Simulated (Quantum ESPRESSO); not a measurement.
# PbF2 (Fluorocronite): zone-centre phonons, part 3 of 5

Aim: the zone-centre modes of PbF2 (Fluorocronite).

Quantum ESPRESSO 7.5; DFT PBE, scalar-relativistic, plane waves, GBRV ultrasoft pseudopotentials.

So far. Step 5 (Linear response at Γ): The acoustic modes at Γ come out as far as 1.3 cm⁻¹ from zero, where they should vanish, a small numerical error; the Born charges miss their sum rule by 0.0016 e, which is good. Step 6 (Zone-centre analysis): The rule moves no optical mode by more than 0.1 cm⁻¹.

The database entry behind the starting cell differs from later determinations by our own check (0.1 to 0.3 % short, probably kX units), so it need not match the best structure at ambient conditions.

## 7. A frozen mode

The atoms are moved along one mode, by 0.015 Å at most in any Cartesian component, and the restoring forces give its frequency without the response code: a check of the response kernel of this functional.

frozen.in reads:

```
 &control
    calculation='scf',
    prefix='x',
    outdir='./tmp',
    pseudo_dir='./pseudo',
    tprnfor=.true.,
 /
 &system
    ibrav=0,
    nat=3,
    ntyp=2,
    ecutwfc=55.0,
    ecutrho=440.0,
    occupations='fixed',
    nbnd=16,
 /
 &electrons
    conv_thr=1.0d-11,
    mixing_beta=0.7,
    electron_maxstep=100,
 /
ATOMIC_SPECIES
 Pb    207.2000  Pb.upf
 F      18.9984  F.upf
CELL_PARAMETERS angstrom
    -2.997081940    0.000000000    2.997081940
     0.000000000    2.997081940    2.997081940
    -2.997081940    2.997081940    0.000000000
ATOMIC_POSITIONS crystal
 Pb     0.000000000   0.000000000   0.000000000
 F      0.752502434   0.752502434   0.747497566
 F      0.247497566   0.247497566   0.252502434
K_POINTS automatic
 8 8 8 0 0 0
```

Command:

```console
> OMP_NUM_THREADS=1 mpirun -n 4 pw.x -nk 4 -in frozen.in > frozen.out
```

What it wrote:

```text
[banners, grids, parts of the stress and lines that vanish by symmetry left out]
[banner, memory and clock lines left out]
Program PWSCF v.7.5

     Message from routine setup:
     using ibrav=0 with symmetry is DISCOURAGED, use correct ibrav instead

     G-vector sticks info

     bravais-lattice index     =            0
     lattice parameter (alat)  =       8.0096  a.u.
     unit-cell volume          =     363.3477 (a.u.)^3
     number of atoms/cell      =            3
     number of atomic types    =            2
     number of electrons       =        28.00
     number of Kohn-Sham states=           16
     kinetic-energy cutoff     =      55.0000  Ry
     charge density cutoff     =     440.0000  Ry
     scf convergence threshold =      1.0E-11
     mixing beta               =       0.7000
     number of iterations used =            8  plain     mixing
     Exchange-correlation=  SLA  PW   PBX  PBC
                           (   1   4   3   4   0   0   0)

     celldm(1)=   8.009630  celldm(2)=   0.000000  celldm(3)=   0.000000
     celldm(4)=   0.000000  celldm(5)=   0.000000  celldm(6)=   0.000000

     crystal axes: (cart. coord. in units of alat)
               a(1) = (  -0.707107   0.000000   0.707107 )
               a(2) = (   0.000000   0.707107   0.707107 )
               a(3) = (  -0.707107   0.707107   0.000000 )

     reciprocal axes: (cart. coord. in units 2 pi/alat)
               b(1) = ( -0.707107 -0.707107  0.707107 )
               b(2) = (  0.707107  0.707107  0.707107 )
               b(3) = ( -0.707107  0.707107 -0.707107 )

     PseudoPot. # 1 for Pb read from file:
     ./pseudo/Pb.upf
     Pseudo is Ultrasoft + core correction, Zval = 14.0
     Using radial grid of  899 points,  6 beta functions with:
                l(1) =   0
                l(2) =   0
                l(3) =   1
                l(4) =   1
                l(5) =   2
                l(6) =   2
     Q(r) pseudized with  6 coefficients,  rinner =    1.000   1.000   1.000
                                                       1.000   1.000

     PseudoPot. # 2 for F  read from file:
     ./pseudo/F.upf
     Pseudo is Ultrasoft, Zval =  7.0
     Using radial grid of  799 points,  4 beta functions with:
                l(1) =   0
                l(2) =   0
                l(3) =   1
                l(4) =   1
     Q(r) pseudized with  8 coefficients,  rinner =    0.950   0.950   0.950

     atomic species   valence    mass     pseudopotential
     Pb               14.00   207.20000     Pb( 1.00)
     F                 7.00    18.99840     F ( 1.00)

      8 Sym. Ops., with inversion, found

   Cartesian axes

     site n.     atom                  positions (alat units)
         1        Pb     tau(   1) = (   0.0000000   0.0000000   0.0000000  )
         2        F      tau(   2) = (  -1.0606602   1.0606602   1.0641991  )
         3        F      tau(   3) = (  -0.3535534   0.3535534   0.3500144  )

     number of k points=    95
                       cart. coord. in units 2pi/alat
        k(    1) = (   0.0000000   0.0000000   0.0000000), wk =   0.0039062
        k(    2) = (  -0.0883883   0.0883883  -0.0883883), wk =   0.0156250
        k(    3) = (  -0.1767767   0.1767767  -0.1767767), wk =   0.0156250
        [... further k-points left out ...]

     Dense  grid:    56833 G-vectors     FFT dimensions: (  54,  54,  54)

     Smooth grid:    19987 G-vectors     FFT dimensions: (  40,  40,  40)

     Check: negative core charge=   -0.000002

     Initial potential from superposition of free atoms

     starting charge      27.9976, renormalised to      28.0000

     negative rho (up, down):  1.592E-02 0.000E+00
     Starting wfcs are   17 randomized atomic wfcs

     per-process dynamical memory:    50.8 Mb

     Self-consistent Calculation

     iteration #  1     ecut=    55.00 Ry     beta= 0.70
     Davidson diagonalization with overlap
     ethr =  1.00E-02,  avg # of iterations =  2.0

     negative rho (up, down):  1.402E-02 0.000E+00

     total energy              =    -261.34520086 Ry
     estimated scf accuracy    <       0.51808538 Ry

     iteration #  2     ecut=    55.00 Ry     beta= 0.70
     Davidson diagonalization with overlap
     ethr =  1.85E-03,  avg # of iterations =  3.6

     negative rho (up, down):  1.463E-02 0.000E+00

     total energy              =    -261.41517764 Ry
     estimated scf accuracy    <       0.91670441 Ry

     iteration #  3     ecut=    55.00 Ry     beta= 0.70
     Davidson diagonalization with overlap
     ethr =  1.85E-03,  avg # of iterations =  2.6

     negative rho (up, down):  1.417E-02 0.000E+00

     total energy              =    -261.59990035 Ry
     estimated scf accuracy    <       0.00451375 Ry

     iteration #  4     ecut=    55.00 Ry     beta= 0.70
     Davidson diagonalization with overlap
     ethr =  1.61E-05,  avg # of iterations =  2.4

     negative rho (up, down):  1.425E-02 0.000E+00

     total energy              =    -261.60076225 Ry
     estimated scf accuracy    <       0.00033515 Ry

     iteration #  5     ecut=    55.00 Ry     beta= 0.70
     Davidson diagonalization with overlap
     ethr =  1.20E-06,  avg # of iterations =  2.1

     negative rho (up, down):  1.432E-02 0.000E+00

     total energy              =    -261.60076032 Ry
     estimated scf accuracy    <       0.00006106 Ry

     iteration #  6     ecut=    55.00 Ry     beta= 0.70
     Davidson diagonalization with overlap
     ethr =  2.18E-07,  avg # of iterations =  5.9

     negative rho (up, down):  1.435E-02 0.000E+00

     total energy              =    -261.60079578 Ry
     estimated scf accuracy    <       0.00001738 Ry

     iteration #  7     ecut=    55.00 Ry     beta= 0.70
     Davidson diagonalization with overlap
     ethr =  6.21E-08,  avg # of iterations =  3.4

     negative rho (up, down):  1.446E-02 0.000E+00

     total energy              =    -261.60079805 Ry
     estimated scf accuracy    <       0.00000196 Ry

     iteration #  8     ecut=    55.00 Ry     beta= 0.70
     Davidson diagonalization with overlap
     ethr =  7.00E-09,  avg # of iterations =  5.0

     negative rho (up, down):  1.441E-02 0.000E+00

     total energy              =    -261.60079873 Ry
     estimated scf accuracy    <       0.00000126 Ry

     iteration #  9     ecut=    55.00 Ry     beta= 0.70
     Davidson diagonalization with overlap
     ethr =  4.51E-09,  avg # of iterations =  2.0

     negative rho (up, down):  1.441E-02 0.000E+00

     total energy              =    -261.60079890 Ry
     estimated scf accuracy    <          3.3E-09 Ry

     iteration # 10     ecut=    55.00 Ry     beta= 0.70
     Davidson diagonalization with overlap
     c_bands:  1 eigenvalues not converged
     c_bands:  1 eigenvalues not converged
     ethr =  1.18E-11,  avg # of iterations = 13.9

     negative rho (up, down):  1.441E-02 0.000E+00

     total energy              =    -261.60079894 Ry
     estimated scf accuracy    <          1.5E-09 Ry

     iteration # 11     ecut=    55.00 Ry     beta= 0.70
     Davidson diagonalization with overlap
     ethr =  5.38E-12,  avg # of iterations =  2.1

     negative rho (up, down):  1.441E-02 0.000E+00

     total energy              =    -261.60079894 Ry
     estimated scf accuracy    <          2.4E-11 Ry

     iteration # 12     ecut=    55.00 Ry     beta= 0.70
     Davidson diagonalization with overlap
     ethr =  1.00E-13,  avg # of iterations =  7.5

     negative rho (up, down):  1.441E-02 0.000E+00

     total energy              =    -261.60079894 Ry
     estimated scf accuracy    <          3.3E-11 Ry

     iteration # 13     ecut=    55.00 Ry     beta= 0.70
     Davidson diagonalization with overlap
     ethr =  1.00E-13,  avg # of iterations =  1.4

     negative rho (up, down):  1.441E-02 0.000E+00

     End of self-consistent calculation

          k = 0.0000 0.0000 0.0000 (  2445 PWs)   bands (ev):

   -16.1626 -15.6010  -9.7401  -9.7386  -9.7368  -9.6956  -9.6953   0.0243
     2.4039   2.4061   2.4102   2.8699   2.8938   2.9135  11.3594  11.4018

          k =-0.0884 0.0884-0.0884 (  2520 PWs)   bands (ev):

   -16.1353 -15.6256  -9.7349  -9.7334  -9.7095  -9.6954  -9.6943  -0.2046
     2.2809   2.3724   2.3855   2.8658   2.8858   3.2545  10.9127  11.4762

     [... levels at further k-points left out ...]

     highest occupied, lowest unoccupied level (ev):     4.6756    9.0842

!    total energy              =    -261.60079894 Ry
     estimated scf accuracy    <          4.2E-12 Ry

     The total energy is the sum of the following terms:
     one-electron contribution =     -85.32036196 Ry
     hartree contribution      =      62.01422567 Ry
     xc contribution           =     -82.11828768 Ry
     ewald contribution        =    -156.17637498 Ry

     convergence has been achieved in  13 iterations

     negative rho (up, down):  1.441E-02 0.000E+00

     Forces acting on atoms (cartesian axes, Ry/au):

     atom    1 type  1   force =     0.00000000    0.00000000    0.00000000
     atom    2 type  2   force =    -0.00000000   -0.00000000   -0.00229359
     atom    3 type  2   force =    -0.00000000   -0.00000000    0.00229359

     Total force =     0.003244     Total SCF correction =     0.000001

     XML data file, charge density, pseudopotentials, collected wavefunctions
```

Wall time 25 s (4 MPI ranks of Arm Neoverse V2, shared host); 1.7 min of CPU time.

Read from the output:

- gap on the k-mesh: 4.409 eV
- frequency from the forces: 237.2 cm⁻¹
- frequency from linear response: 237.1 cm⁻¹

The forces give 237.2 cm⁻¹ against 237.1 cm⁻¹ from linear response after the sum rule.

## 8. A frozen mode

The atoms are moved along one mode, by 0.015 Å at most in any Cartesian component, and the restoring forces give its frequency without the response code: a check of the response kernel of this functional.

Edit frozen.in of step 7 so:

```diff
@@ -29,5 +29,5 @@
 ATOMIC_POSITIONS crystal
- Pb     0.000000000   0.000000000   0.000000000
- F      0.752502434   0.752502434   0.747497566
- F      0.247497566   0.247497566   0.252502434
+ Pb    -0.000369327  -0.000548525   0.000325368
+ F      0.752014164   0.752990704   0.748225410
+ F      0.252014164   0.252990704   0.248225410
 K_POINTS automatic
```

What it wrote:

```text
[banner, memory and clock lines left out]
Program PWSCF v.7.5

     G-vector sticks info

     bravais-lattice index     =            0
     lattice parameter (alat)  =       8.0096  a.u.
     unit-cell volume          =     363.3477 (a.u.)^3
     number of atoms/cell      =            3
     number of atomic types    =            2
     number of electrons       =        28.00
     number of Kohn-Sham states=           16
     kinetic-energy cutoff     =      55.0000  Ry
     charge density cutoff     =     440.0000  Ry
     scf convergence threshold =      1.0E-11
     mixing beta               =       0.7000
     number of iterations used =            8  plain     mixing
     Exchange-correlation=  SLA  PW   PBX  PBC
                           (   1   4   3   4   0   0   0)

     celldm(1)=   8.009630  celldm(2)=   0.000000  celldm(3)=   0.000000
     celldm(4)=   0.000000  celldm(5)=   0.000000  celldm(6)=   0.000000

     crystal axes: (cart. coord. in units of alat)
               a(1) = (  -0.707107   0.000000   0.707107 )
               a(2) = (   0.000000   0.707107   0.707107 )
               a(3) = (  -0.707107   0.707107   0.000000 )

     reciprocal axes: (cart. coord. in units 2 pi/alat)
               b(1) = ( -0.707107 -0.707107  0.707107 )
               b(2) = (  0.707107  0.707107  0.707107 )
               b(3) = ( -0.707107  0.707107 -0.707107 )

     PseudoPot. # 1 for Pb read from file:
     ./pseudo/Pb.upf
     Pseudo is Ultrasoft + core correction, Zval = 14.0
     Using radial grid of  899 points,  6 beta functions with:
                l(1) =   0
                l(2) =   0
                l(3) =   1
                l(4) =   1
                l(5) =   2
                l(6) =   2
     Q(r) pseudized with  6 coefficients,  rinner =    1.000   1.000   1.000
                                                       1.000   1.000

     PseudoPot. # 2 for F  read from file:
     ./pseudo/F.upf
     Pseudo is Ultrasoft, Zval =  7.0
     Using radial grid of  799 points,  4 beta functions with:
                l(1) =   0
                l(2) =   0
                l(3) =   1
                l(4) =   1
     Q(r) pseudized with  8 coefficients,  rinner =    0.950   0.950   0.950

     atomic species   valence    mass     pseudopotential
     Pb               14.00   207.20000     Pb( 1.00)
     F                 7.00    18.99840     F ( 1.00)

     No symmetry found

   Cartesian axes

     site n.     atom                  positions (alat units)
         1        Pb     tau(   1) = (   0.0000311  -0.0001578  -0.0006490  )
         2        F      tau(   2) = (  -1.0608296   1.0615201   1.0641991  )
         3        F      tau(   3) = (  -0.3537228   0.3544133   0.3570924  )

     number of k points=   260

     Number of k-points >= 100: set verbosity='high' to print them.

     Dense  grid:    56833 G-vectors     FFT dimensions: (  54,  54,  54)

     Smooth grid:    19987 G-vectors     FFT dimensions: (  40,  40,  40)

     Check: negative core charge=   -0.000002

     Initial potential from superposition of free atoms

     starting charge      27.9976, renormalised to      28.0000

     negative rho (up, down):  1.597E-02 0.000E+00
     Starting wfcs are   17 randomized atomic wfcs

     per-process dynamical memory:    73.1 Mb

     Self-consistent Calculation

     iteration #  1     ecut=    55.00 Ry     beta= 0.70
     Davidson diagonalization with overlap
     ethr =  1.00E-02,  avg # of iterations =  2.0

     negative rho (up, down):  1.401E-02 0.000E+00

     total energy              =    -261.34531086 Ry
     estimated scf accuracy    <       0.51797830 Ry

     iteration #  2     ecut=    55.00 Ry     beta= 0.70
     Davidson diagonalization with overlap
     ethr =  1.85E-03,  avg # of iterations =  3.6

     negative rho (up, down):  1.464E-02 0.000E+00

     total energy              =    -261.41475969 Ry
     estimated scf accuracy    <       0.91825379 Ry

     iteration #  3     ecut=    55.00 Ry     beta= 0.70
     Davidson diagonalization with overlap
     ethr =  1.85E-03,  avg # of iterations =  2.7

     negative rho (up, down):  1.416E-02 0.000E+00

     total energy              =    -261.59995721 Ry
     estimated scf accuracy    <       0.00466729 Ry

     iteration #  4     ecut=    55.00 Ry     beta= 0.70
     Davidson diagonalization with overlap
     ethr =  1.67E-05,  avg # of iterations =  2.3

     negative rho (up, down):  1.423E-02 0.000E+00

     total energy              =    -261.60081262 Ry
     estimated scf accuracy    <       0.00032352 Ry

     iteration #  5     ecut=    55.00 Ry     beta= 0.70
     Davidson diagonalization with overlap
     ethr =  1.16E-06,  avg # of iterations =  2.2

     negative rho (up, down):  1.432E-02 0.000E+00

     total energy              =    -261.60081677 Ry
     estimated scf accuracy    <       0.00005258 Ry

     iteration #  6     ecut=    55.00 Ry     beta= 0.70
     Davidson diagonalization with overlap
     ethr =  1.88E-07,  avg # of iterations =  6.3

     negative rho (up, down):  1.434E-02 0.000E+00

     total energy              =    -261.60084882 Ry
     estimated scf accuracy    <       0.00002022 Ry

     iteration #  7     ecut=    55.00 Ry     beta= 0.70
     Davidson diagonalization with overlap
     ethr =  7.22E-08,  avg # of iterations =  2.3

     negative rho (up, down):  1.442E-02 0.000E+00

     total energy              =    -261.60084983 Ry
     estimated scf accuracy    <       0.00000257 Ry

     iteration #  8     ecut=    55.00 Ry     beta= 0.70
     Davidson diagonalization with overlap
     ethr =  9.17E-09,  avg # of iterations =  5.1

     negative rho (up, down):  1.442E-02 0.000E+00

     total energy              =    -261.60085108 Ry
     estimated scf accuracy    <       0.00000041 Ry

     iteration #  9     ecut=    55.00 Ry     beta= 0.70
     Davidson diagonalization with overlap
     ethr =  1.46E-09,  avg # of iterations =  4.0

     negative rho (up, down):  1.440E-02 0.000E+00

     total energy              =    -261.60085112 Ry
     estimated scf accuracy    <       0.00000010 Ry

     iteration # 10     ecut=    55.00 Ry     beta= 0.70
     Davidson diagonalization with overlap
     ethr =  3.67E-10,  avg # of iterations =  3.1

     negative rho (up, down):  1.440E-02 0.000E+00

     total energy              =    -261.60085115 Ry
     estimated scf accuracy    <          3.5E-09 Ry

     iteration # 11     ecut=    55.00 Ry     beta= 0.70
     Davidson diagonalization with overlap
     ethr =  1.24E-11,  avg # of iterations =  6.8

     negative rho (up, down):  1.440E-02 0.000E+00

     total energy              =    -261.60085115 Ry
     estimated scf accuracy    <          6.2E-10 Ry

     iteration # 12     ecut=    55.00 Ry     beta= 0.70
     Davidson diagonalization with overlap
     ethr =  2.21E-12,  avg # of iterations =  2.9

     negative rho (up, down):  1.440E-02 0.000E+00

     total energy              =    -261.60085115 Ry
     estimated scf accuracy    <          1.5E-10 Ry

     iteration # 13     ecut=    55.00 Ry     beta= 0.70
     Davidson diagonalization with overlap
     ethr =  5.40E-13,  avg # of iterations =  4.2

     negative rho (up, down):  1.440E-02 0.000E+00

     End of self-consistent calculation

     Number of k-points >= 100: set verbosity='high' to print the bands.

     highest occupied, lowest unoccupied level (ev):     4.6617    9.0854

!    total energy              =    -261.60085115 Ry
     estimated scf accuracy    <          1.1E-12 Ry

     The total energy is the sum of the following terms:
     one-electron contribution =     -85.31816146 Ry
     hartree contribution      =      62.01291772 Ry
     xc contribution           =     -82.11829919 Ry
     ewald contribution        =    -156.17730823 Ry

     convergence has been achieved in  13 iterations

     negative rho (up, down):  1.440E-02 0.000E+00

     Forces acting on atoms (cartesian axes, Ry/au):

     atom    1 type  1   force =    -0.00003416    0.00017462    0.00071896
     atom    2 type  2   force =     0.00002511   -0.00008890   -0.00035985
     atom    3 type  2   force =     0.00000905   -0.00008571   -0.00035910

     Total force =     0.000907     Total SCF correction =     0.000002

     XML data file, charge density, pseudopotentials, collected wavefunctions
```

It took 55 s on 4 MPI ranks; 3.7 min of CPU time.

This step gave:

```
gap on the k-mesh              : 4.424 eV
frequency from the forces      : 93.9 cm⁻¹
frequency from linear response : 93.8 cm⁻¹
```

The forces give 93.9 cm⁻¹ against 93.8 cm⁻¹ from linear response after the sum rule.

## 9. Modes along a direction of q (1 0 0)

A longitudinal polar mode sets up a macroscopic field that stiffens it; the term hangs on the direction from which q goes to zero.

dynmat.in reads:

```
 &input
    fildyn='g.dyn',
    asr='simple',
    fileig='dynmat.eig',
    q(1)=1.0,
    q(2)=0.0,
    q(3)=0.0,
 /
```

Command:

```console
> dynmat.x -in dynmat.in > dynmat.out
```

What it wrote:

```text
[banner, memory and clock lines left out]
Program DYNMAT v.7.5

     Reading Dynamical Matrix from file g.dyn
     ...Force constants read
     ...epsilon and Z* read

     Polarizability (A^3 units)
     multiply by 0.567802 for Clausius-Mossotti correction
         9.784166   -0.000000   -0.000000
        -0.000000    9.784166    0.000000
        -0.000000    0.000000    9.784166

     IR activities are in (D/A)^2/amu units

# mode   [cm-1]    [THz]      IR
    1     -0.00   -0.0000    0.0000
    2     -0.00   -0.0000    0.0000
    3      0.00    0.0000    0.0000
    4     93.76    2.8107    7.1885
    5     93.76    2.8107    7.1885
    6    237.11    7.1085    0.0000
    7    237.11    7.1085    0.0000
    8    237.11    7.1085    0.0000
    9    309.05    9.2651    7.1885

[end of the log left out, with the tail of the file of modes that dynmat.x writes under the same name]
```

It took 0.45 s on 1 thread.

Read from the output:

- highest mode moved by the LO-TO term: 309.1 cm⁻¹

Zone-centre frequencies as printed; negative means imaginary. Modes:

```csv
mode,frequency (cm⁻¹)
1,0
2,0
3,0
4,93.76
5,93.76
6,237.1
7,237.1
8,237.1
9,309.1
```

The field moves one mode, from 94 to 309 cm⁻¹; the others stay.

(Continued in part 4 of 5.)

[Host names and launcher messages were left out of these logs when they were recorded.]

[Logs are printed without paths, hosts, clocks, repeated set-up lines and the standing remarks that a program may print on its own settings, such as how far it seeks lower states.]

[Hosts, paths, dates, database ids (printed as entryN), source tags and the programs' standing remarks are cut or masked in the printed files.]
